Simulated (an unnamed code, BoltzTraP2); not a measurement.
# SnCl2 (invented, CdI2 type): band edges, effective masses and transport, part 2 of 3

Wanted: the gap, valleys, effective masses and constant-relaxation-time transport of SnCl2 (invented, CdI2 type).

unnamed code; DFT PBEsol, scalar-relativistic, plane waves, PAW.

So far, gap on the ground-state mesh (eV): step 2 (a first look on a coarse mesh) 2.25; step 3 (relaxing cell and atoms, k-mesh 9×9×4, smearing width 0.02 eV) 2.04.

## Step 4: Relaxing the structure, k-mesh 9×9×6

This relaxation starts from the cell in which the run before ended, with a plane-wave basis chosen for that cell.

input.yaml reads:

```yaml
crystal:
  lattice:
    - [4.2029731253, 0.0, 0.0]
    - [-2.1014865626, 3.6398814979, 0.0]
    - [0.0, 0.0, 6.1955239824]
  atoms:
    - { symbol: Sn, position: [0.0, 0.0, 0.0] }
    - { symbol: Cl, position: [0.3333333333, 0.6666666667, 0.240191385] }
    - { symbol: Cl, position: [0.6666666667, 0.3333333333, 0.759808615] }
kpoints:
  mp_grid: { grid: [9, 9, 6] }
hamiltonian:
  xc: pbesol
scf:
  occupations: { method: gaussian, width: 0.02 }
output:
  forces: true
  stress: true
  eigenvalues: true
  write_density: true
  write_potential: true
  elf: true
  volumetric_format: npy
relax:
  adjacent_minimum: "off"
  f_tol: 0.005
  max_steps: 80
  cell: { stress_tol: 0.05 }
```

Started as:

```console
> dft run input.yaml --threads 2 --pin off --max-ram 5120MiB --backend cpu --events-out ev --progress --plain --runs-dir out
```

Numbers of over 12 decimals in the logs are rounded to 6 here.

The log of the run:

```text
[...]
Crystal: 3 atoms, lattice volume = 94.781 Å³
Basis set: ecut = 420 eV, 1839 PW (Γ), exchange–correlation on 60×60×90 points (8 copies of the dense FFT grid, shifted against one another)
Bands: 18, of which v1, the nominal top of the filled ones, is band 14 counted from 1 (13 counted from 0)
Symmetry: 12 space group operations
[...]
k-points: 62 of 486
[...]
--- Relaxed structure (1 steps of the walk, 1 accepted, 1 SCFs on fresh bases) ---
[...]
cell:  # Å, volume = 94.7811 Å³
    - [4.202973, -2.886771446374585e-11, 0.0]
    - [-2.101487, 3.639881, 0.0]
    - [0.0, 0.0, 6.1955239824]
  atoms:
    - { symbol: Sn, position: [0.0, 0.0, 0.0] }
    - { symbol: Cl, position: [0.333333, 0.666667, 0.240191385] }
    - { symbol: Cl, position: [0.666667, 0.333333, 0.759808615] }
[key lines of the parts left out:]
SCF converged after 5 iterations
Free energy (F): -8074.199854 eV
Fermi energy:    3.950391 eV
P = ⅓ Tr σ = 0.0042 GPa (0.042 kbar)
```

The job ended after 4.4 s (2 threads of Intel Xeon Platinum 8488C (Sapphire Rapids), shared host; peak memory 0.48 GiB).

Little changed from the start: no atom moved by 0.005 Å and no cell edge by 0.1 %.

Numbers from this step:

- pressure: 0.004179 GPa

## Step 5: Tighter thresholds

The runs that follow take small differences, which need a base closer to rest than an ordinary relaxation gives.

input.yaml, the sections that differ from step 4:

```yaml
scf:
  occupations: { method: fixed }
output:
  forces: true
  stress: true
  eigenvalues: true
relax:
  adjacent_minimum: "off"
  f_tol: 0.001
  max_steps: 60
  cell: { stress_tol: 0.01 }
# crystal, kpoints, hamiltonian: as in step 4
```

The log of the run:

```text
[...]
Crystal: 3 atoms, lattice volume = 94.781 Å³
Basis set: ecut = 420 eV, 1839 PW (Γ), exchange–correlation on 60×60×90 points (8 copies of the dense FFT grid, shifted against one another)
Bands: 18, of which v1, the nominal top of the filled ones, is band 14 counted from 1 (13 counted from 0)
Symmetry: 12 space group operations
[...]
k-points: 62 of 486
[...]
--- Relaxed structure (2 steps of the walk, 2 accepted, 1 SCFs on fresh bases) ---
[...]
cell:  # Å, volume = 94.8169 Å³
    - [4.204002, -2.8874782200898936e-11, 0]
    - [-2.102001, 3.640773, 0]
    - [0, 0, 6.194828]
  atoms:
    - { symbol: Sn, position: [0, 0, 0] }
    - { symbol: Cl, position: [0.333333, 0.666667, 0.240060] }
    - { symbol: Cl, position: [0.666667, 0.333333, 0.759940] }
[key lines of the parts left out:]
SCF converged after 5 iterations
Free energy (F): -8074.199857 eV
Fermi energy:    2.927074 eV
P = ⅓ Tr σ = 0.0035 GPa (0.035 kbar)
```

The job ended after 6.1 s (2 threads; peak memory 0.48 GiB; 12 s of CPU time).

Little changed from the start: no atom moved by 0.005 Å and no cell edge by 0.1 %.

This step gave:

- pressure: 0.003507 GPa
- volume per atom: 31.61 Å³
- gap on the ground-state mesh: 2.039 eV
- direct gap on the ground-state mesh: 2.603 eV

## Step 6: Band mesh and path

A mesh of 18×18×10 points at fixed density shows where the extrema lie and feeds the interpolation.

input.yaml reads:

```yaml
crystal:
  lattice:
    - [4.2040021471, 0.0, 0.0]
    - [-2.1020010735, 3.640772657, 0.0]
    - [0.0, 0.0, 6.1948275746]
  atoms:
    - { symbol: Sn, position: [0.0, 0.0, 0.0] }
    - { symbol: Cl, position: [0.3333333333, 0.6666666667, 0.2400596273] }
    - { symbol: Cl, position: [0.6666666667, 0.3333333333, 0.7599403727] }
kpoints:
  mp_grid: { grid: [9, 9, 6] }
  band_path:
    path:
      - [[0.0, 0.0, 0.0], [0.5, 0.0, 0.0], [0.33333333, 0.33333333, 0.0], [0.0, 0.0, 0.0], [0.0, 0.0, 0.5], [0.5, 0.0, 0.5], [0.33333333, 0.33333333, 0.5], [0.0, 0.0, 0.5]]
      - [[0.5, 0.0, 0.5], [0.5, 0.0, 0.0]]
      - [[0.33333333, 0.33333333, 0.5], [0.33333333, 0.33333333, 0.0]]
    npoints: 8
hamiltonian:
  xc: pbesol
scf:
  occupations: { method: gaussian, width: 0.01 }
  n_extra_bands: 9
output:
  eigenvalues: true
  boltztrap: { nscf_kmesh: [18, 18, 10] }
checkpoint:
  read: start.run
  write: ck
  compress: false
  write_wavefunctions: false
  write_every: 100000
```

The log of the run:

```text
Warning: checkpoint.read: basis.xc_grid differs: saved 2, current 1 (points along each axis for each point of the dense box; where the key is left out runs that use forces, runs that use the stress, dielectric runs by a finite field, finite-displacement phonons, runs of phonons.displacement_patterns under a GGA or a meta-GGA, phonons by method: dfpt, dielectric runs by the response, runs on support functions, runs on [...]
[...]
Crystal: 3 atoms, lattice volume = 94.817 Å³
Basis set: ecut = 420 eV, 1851 PW (Γ)
Bands: 23, of which v1, the nominal top of the filled ones, is band 14 counted from 1 (13 counted from 0)
Symmetry: 12 space group operations
[...]
k-points: 62 of 486
[...]
SCF iter   3: F=-8074.199873 eV  HF=-8074.199873 eV  |F-HF|=1.71e-10  |Δ(HF+E_count)|=  3.04e-10  Δρ=7.57e-7  dr2=2.42e-10  ethr=2.72e-12  ⟨swp⟩=1.0  Hψ=3559  notcnv=0
SCF 1 converged in 3 iterations: F = -8074.199873 eV  dr2 = 2.42e-10
[...]
NSCF: frozen V_eff on 75 k-points
[...]
SCF converged after 3 iterations
Free energy (F): -8074.199873 eV
[...]
Internal energy: -8074.199873 eV  (E = F + TS)
E sigma→0 (E₀):  -8074.199873 eV
Fermi energy:    3.946574 eV
[...]
--- Band table (eV; the first three rows and the last of 62) ---
  k-point 0: bands = [... 10 lower, 0.6529, 0.6529, 1.2326, 1.6779, 5.1467, 6.8858, 6.8858, 10.0577, ... 5 higher]
  k-point 1: bands = [... 10 lower, 0.6776, 0.6776, 0.9787, 1.9354, 5.1042, 6.8611, 6.8611, 10.2083, ... 5 higher]
  k-point 2: bands = [... 10 lower, 0.6831, 0.7080, 0.7080, 2.2408, 5.0141, 6.8128, 6.8128, 10.6413, ... 5 higher]
  k-point 61: bands = [... 10 lower, -0.4211, 1.0170, 1.0170, 2.9271, 7.0226, 7.0226, 7.4284, 11.2195, ... 5 higher]
```

Run time: 9.8 s. Hardware: 2 threads; peak memory 0.63 GiB.

Electronic bands along the path, in eV, zero at the Fermi level of the run; v1 is the highest filled band, c1 the lowest empty one:

| point | v4 | v3 | v2 | v1 | c1 | c2 | c3 | c4 |
| --- | --- | --- | --- | --- | --- | --- | --- | --- |
| Γ | -3.29 | -3.29 | -2.71 | -2.27 | 1.20 | 2.94 | 2.94 | 6.11 |
| halfway | -3.79 | -3.08 | -2.85 | -1.41 | 1.92 | 2.84 | 3.34 | 5.97 |
| M | -3.94 | -3.11 | -3.09 | -1.47 | 2.04 | 3.58 | 3.93 | 5.21 |
| halfway | -3.97 | -3.31 | -3.16 | -1.32 | 2.59 | 3.57 | 3.83 | 5.52 |
| K | -4.17 | -3.31 | -3.31 | -1.23 | 3.44 | 3.44 | 3.59 | 6.03 |
| halfway | -3.48 | -3.40 | -2.86 | -1.31 | 2.47 | 2.49 | 3.53 | 6.03 |
| Γ | -3.29 | -3.29 | -2.71 | -2.27 | 1.20 | 2.94 | 2.94 | 6.11 |
| halfway | -3.25 | -3.25 | -3.13 | -1.84 | 1.11 | 2.89 | 2.89 | 6.45 |
| A | -3.38 | -3.23 | -3.23 | -1.58 | 1.02 | 2.84 | 2.84 | 7.21 |
| halfway | -3.48 | -3.21 | -3.19 | -1.45 | 1.94 | 3.11 | 3.36 | 6.09 |
| L | -3.59 | -3.24 | -3.09 | -1.55 | 2.13 | 3.71 | 3.75 | 5.82 |
| halfway | -4.00 | -3.06 | -2.95 | -1.26 | 2.53 | 3.41 | 3.63 | 6.27 |
| H | -4.37 | -2.93 | -2.93 | -1.02 | 3.08 | 3.08 | 3.48 | 7.27 |
| halfway | -3.61 | -3.16 | -3.11 | -1.36 | 2.26 | 2.92 | 3.52 | 6.15 |
| A | -3.38 | -3.23 | -3.23 | -1.58 | 1.02 | 2.84 | 2.84 | 7.21 |
| jump to L | -3.59 | -3.24 | -3.09 | -1.55 | 2.13 | 3.71 | 3.75 | 5.82 |
| halfway | -3.79 | -3.16 | -3.04 | -1.53 | 2.08 | 3.67 | 3.82 | 5.51 |
| M | -3.94 | -3.11 | -3.09 | -1.47 | 2.04 | 3.58 | 3.93 | 5.21 |
| jump to H | -4.37 | -2.93 | -2.93 | -1.02 | 3.08 | 3.08 | 3.48 | 7.27 |
| halfway | -4.27 | -3.11 | -3.11 | -1.12 | 3.25 | 3.25 | 3.53 | 6.49 |
| K | -4.17 | -3.31 | -3.31 | -1.23 | 3.44 | 3.44 | 3.59 | 6.03 |

The electronic bands as a text plot (rows in eV, shown from -5.2 to 5.2 only):

```
    5.0 |       +                                           +
    4.6 |
    4.1 |       ++                                          +
    3.7 |     ++++++++++++             ++++++++ ++++    +++++++++
    3.3 | ++++      ++++  ++         +++    ++++    ++       ++++
    2.8 |++ +      +   ++   ++++++++++       ++ ++++++++
    2.4 |  +      +      +++               ++     ++
    2.0 |  +++++++        +           +++++         +   +++++
    1.5 | +                +++      ++               +
    1.1 |+                    ++++++                  ++
    0.7 |
    0.2 |
   -0.2 |
   -0.6 |
   -1.1 |           *****                   ******           ****
   -1.5 |  *********     **      ***********      ***********
   -1.9 |**                *** **
   -2.4 |                     *
   -2.8 |*****          ********            ******           *
   -3.2 |*************** *********************   ************ ***
   -3.6 |****          *** ***     *********      ***** ***
   -4.1 | **************  **         * *******  ** **   ***** ***
   -4.5 |   **    ********            *     **** ***         * **
   -4.9 |     ******                   ************     *******
         Γ      M    K        Γ   A       L   H       A|L  M|H  K
```

On this path the gap is indirect, 2.04 eV, with the valence top at H and the conduction bottom at A. The least direct gap is 2.60 eV.

## Step 7: Effective masses

Central differences along 13 directions give the curvature at each extremum. Two step lengths are used, which the caption names.

input.yaml, the sections that differ from step 6:

```yaml
kpoints:
  mp_grid: { grid: [9, 9, 6] }
output:
  eigenvalues: true
  eigenstates:
    kpoints:
      - [0.0, 0.0, -0.5]
      - [0.005352702, -0.002676351, -0.5]
      - [0.0, 0.004635576, -0.5]
      - [0.0, 0.0, -0.492112501]
      - [0.003784932, 0.001385381, -0.5]
      - [0.003784932, -0.005170313, -0.5]
      - [0.003784932, -0.001892466, -0.494422696]
      - [0.003784932, -0.001892466, -0.505577304]
      [... 98 more points cut here ...]
# crystal, hamiltonian, scf, checkpoint: as in step 6
```

The log of the run:

```text
[...]
Crystal: 3 atoms, lattice volume = 94.817 Å³
Basis set: ecut = 420 eV, 1851 PW (Γ)
Bands: 23, of which v1, the nominal top of the filled ones, is band 14 counted from 1 (13 counted from 0)
Symmetry: 12 space group operations
[...]
k-points: 62 of 486
[...]
SCF iter   3: F=-8074.199873 eV  HF=-8074.199873 eV  |F-HF|=1.71e-10  |Δ(HF+E_count)|=  3.04e-10  Δρ=7.57e-7  dr2=2.42e-10  ethr=2.72e-12  ⟨swp⟩=1.0  Hψ=3559  notcnv=0
SCF 1 converged in 3 iterations: F = -8074.199873 eV  dr2 = 2.42e-10
[...]
SCF converged after 3 iterations
Free energy (F): -8074.199873 eV
[...]
Internal energy: -8074.199873 eV  (E = F + TS)
E sigma→0 (E₀):  -8074.199873 eV
Fermi energy:    3.946574 eV
[...]
--- Band table (eV; the first three rows and the last of 62) ---
  k-point 0: bands = [... 10 lower, 0.6529, 0.6529, 1.2326, 1.6779, 5.1467, 6.8858, 6.8858, 10.0577, ... 5 higher]
  k-point 1: bands = [... 10 lower, 0.6776, 0.6776, 0.9787, 1.9354, 5.1042, 6.8611, 6.8611, 10.2083, ... 5 higher]
  k-point 2: bands = [... 10 lower, 0.6831, 0.7080, 0.7080, 2.2408, 5.0141, 6.8128, 6.8128, 10.6413, ... 5 higher]
  k-point 61: bands = [... 10 lower, -0.4211, 1.0170, 1.0170, 2.9271, 7.0226, 7.0226, 7.4284, 11.2195, ... 5 higher]
```

It took 4.2 s on 2 threads; peak memory 0.46 GiB; 8.1 s of CPU time.

This step gave:

* gap: 2.039 eV
* least direct gap at the extrema: 2.603 eV

Principal masses from central differences at 0.008 and 0.03 1/Å; none where several bands meet, where no mass tensor could be fitted or where the gap at the point is too small for a parabola. Band extrema:

| band | point | k1 | k2 | k3 | valleys in the zone | degeneracy | E - E_VBM (eV) | direct gap there (eV) | m1 (m_e) | m2 (m_e) | m3 (m_e) | DOS mass of one valley (m_e) | conductivity mass (m_e) | non-parabolicity (1/eV) |
| --- | --- | --- | --- | --- | --- | --- | --- | --- | --- | --- | --- | --- | --- | --- |
| conduction | A | 0 | 0 | -0.5 | 1 | 1 | 2.039 | 2.603 | 0.398 | 0.398 | 2.03 | 0.685 | 0.543 | - |
| valence | H | 0.3333 | 0.3333 | -0.5 | 2 | 1 | 0 | 4.096 | 1.02 | 1.02 | 1.96 | 1.27 | 1.21 | - |

Cartesian directions of the cell. Directional masses, by row:

| band | point | branch from the edge | offset from the edge (eV) | m along 100 (m_e) | m along 010 (m_e) | m along 001 (m_e) | m along 110 (m_e) | m along 101 (m_e) | m along 011 (m_e) | m along 111 (m_e) |
| --- | --- | --- | --- | --- | --- | --- | --- | --- | --- | --- |
| conduction | A | 1 | 0 | 0.398 | 0.398 | 2.02 | 0.398 | 0.666 | 0.666 | 0.543 |
| valence | H | 1 | 0 | 1.02 | 1.02 | 1.96 | 1.02 | 1.34 | 1.34 | 1.21 |

The band alignment (eV, zero at the valence-band maximum):

|  | energy (eV) |
| --- | --- |
| conduction A | 2.04 |
| valence H | 0.00 |

The refined gap is 2.039 eV, within a few meV of the value on the ground-state mesh.

(Continued in part 3 of 3.)

[Launcher and loader lines and one remark on files are left out of these logs.]

[Logs are printed without paths, hosts, clocks, repeated set-up lines and the standing remarks that a program may print on its own settings, such as how far it seeks lower states.]

[Hosts, paths, dates, database ids (printed as entryN), source tags and the programs' standing remarks are cut or masked in the printed files.]
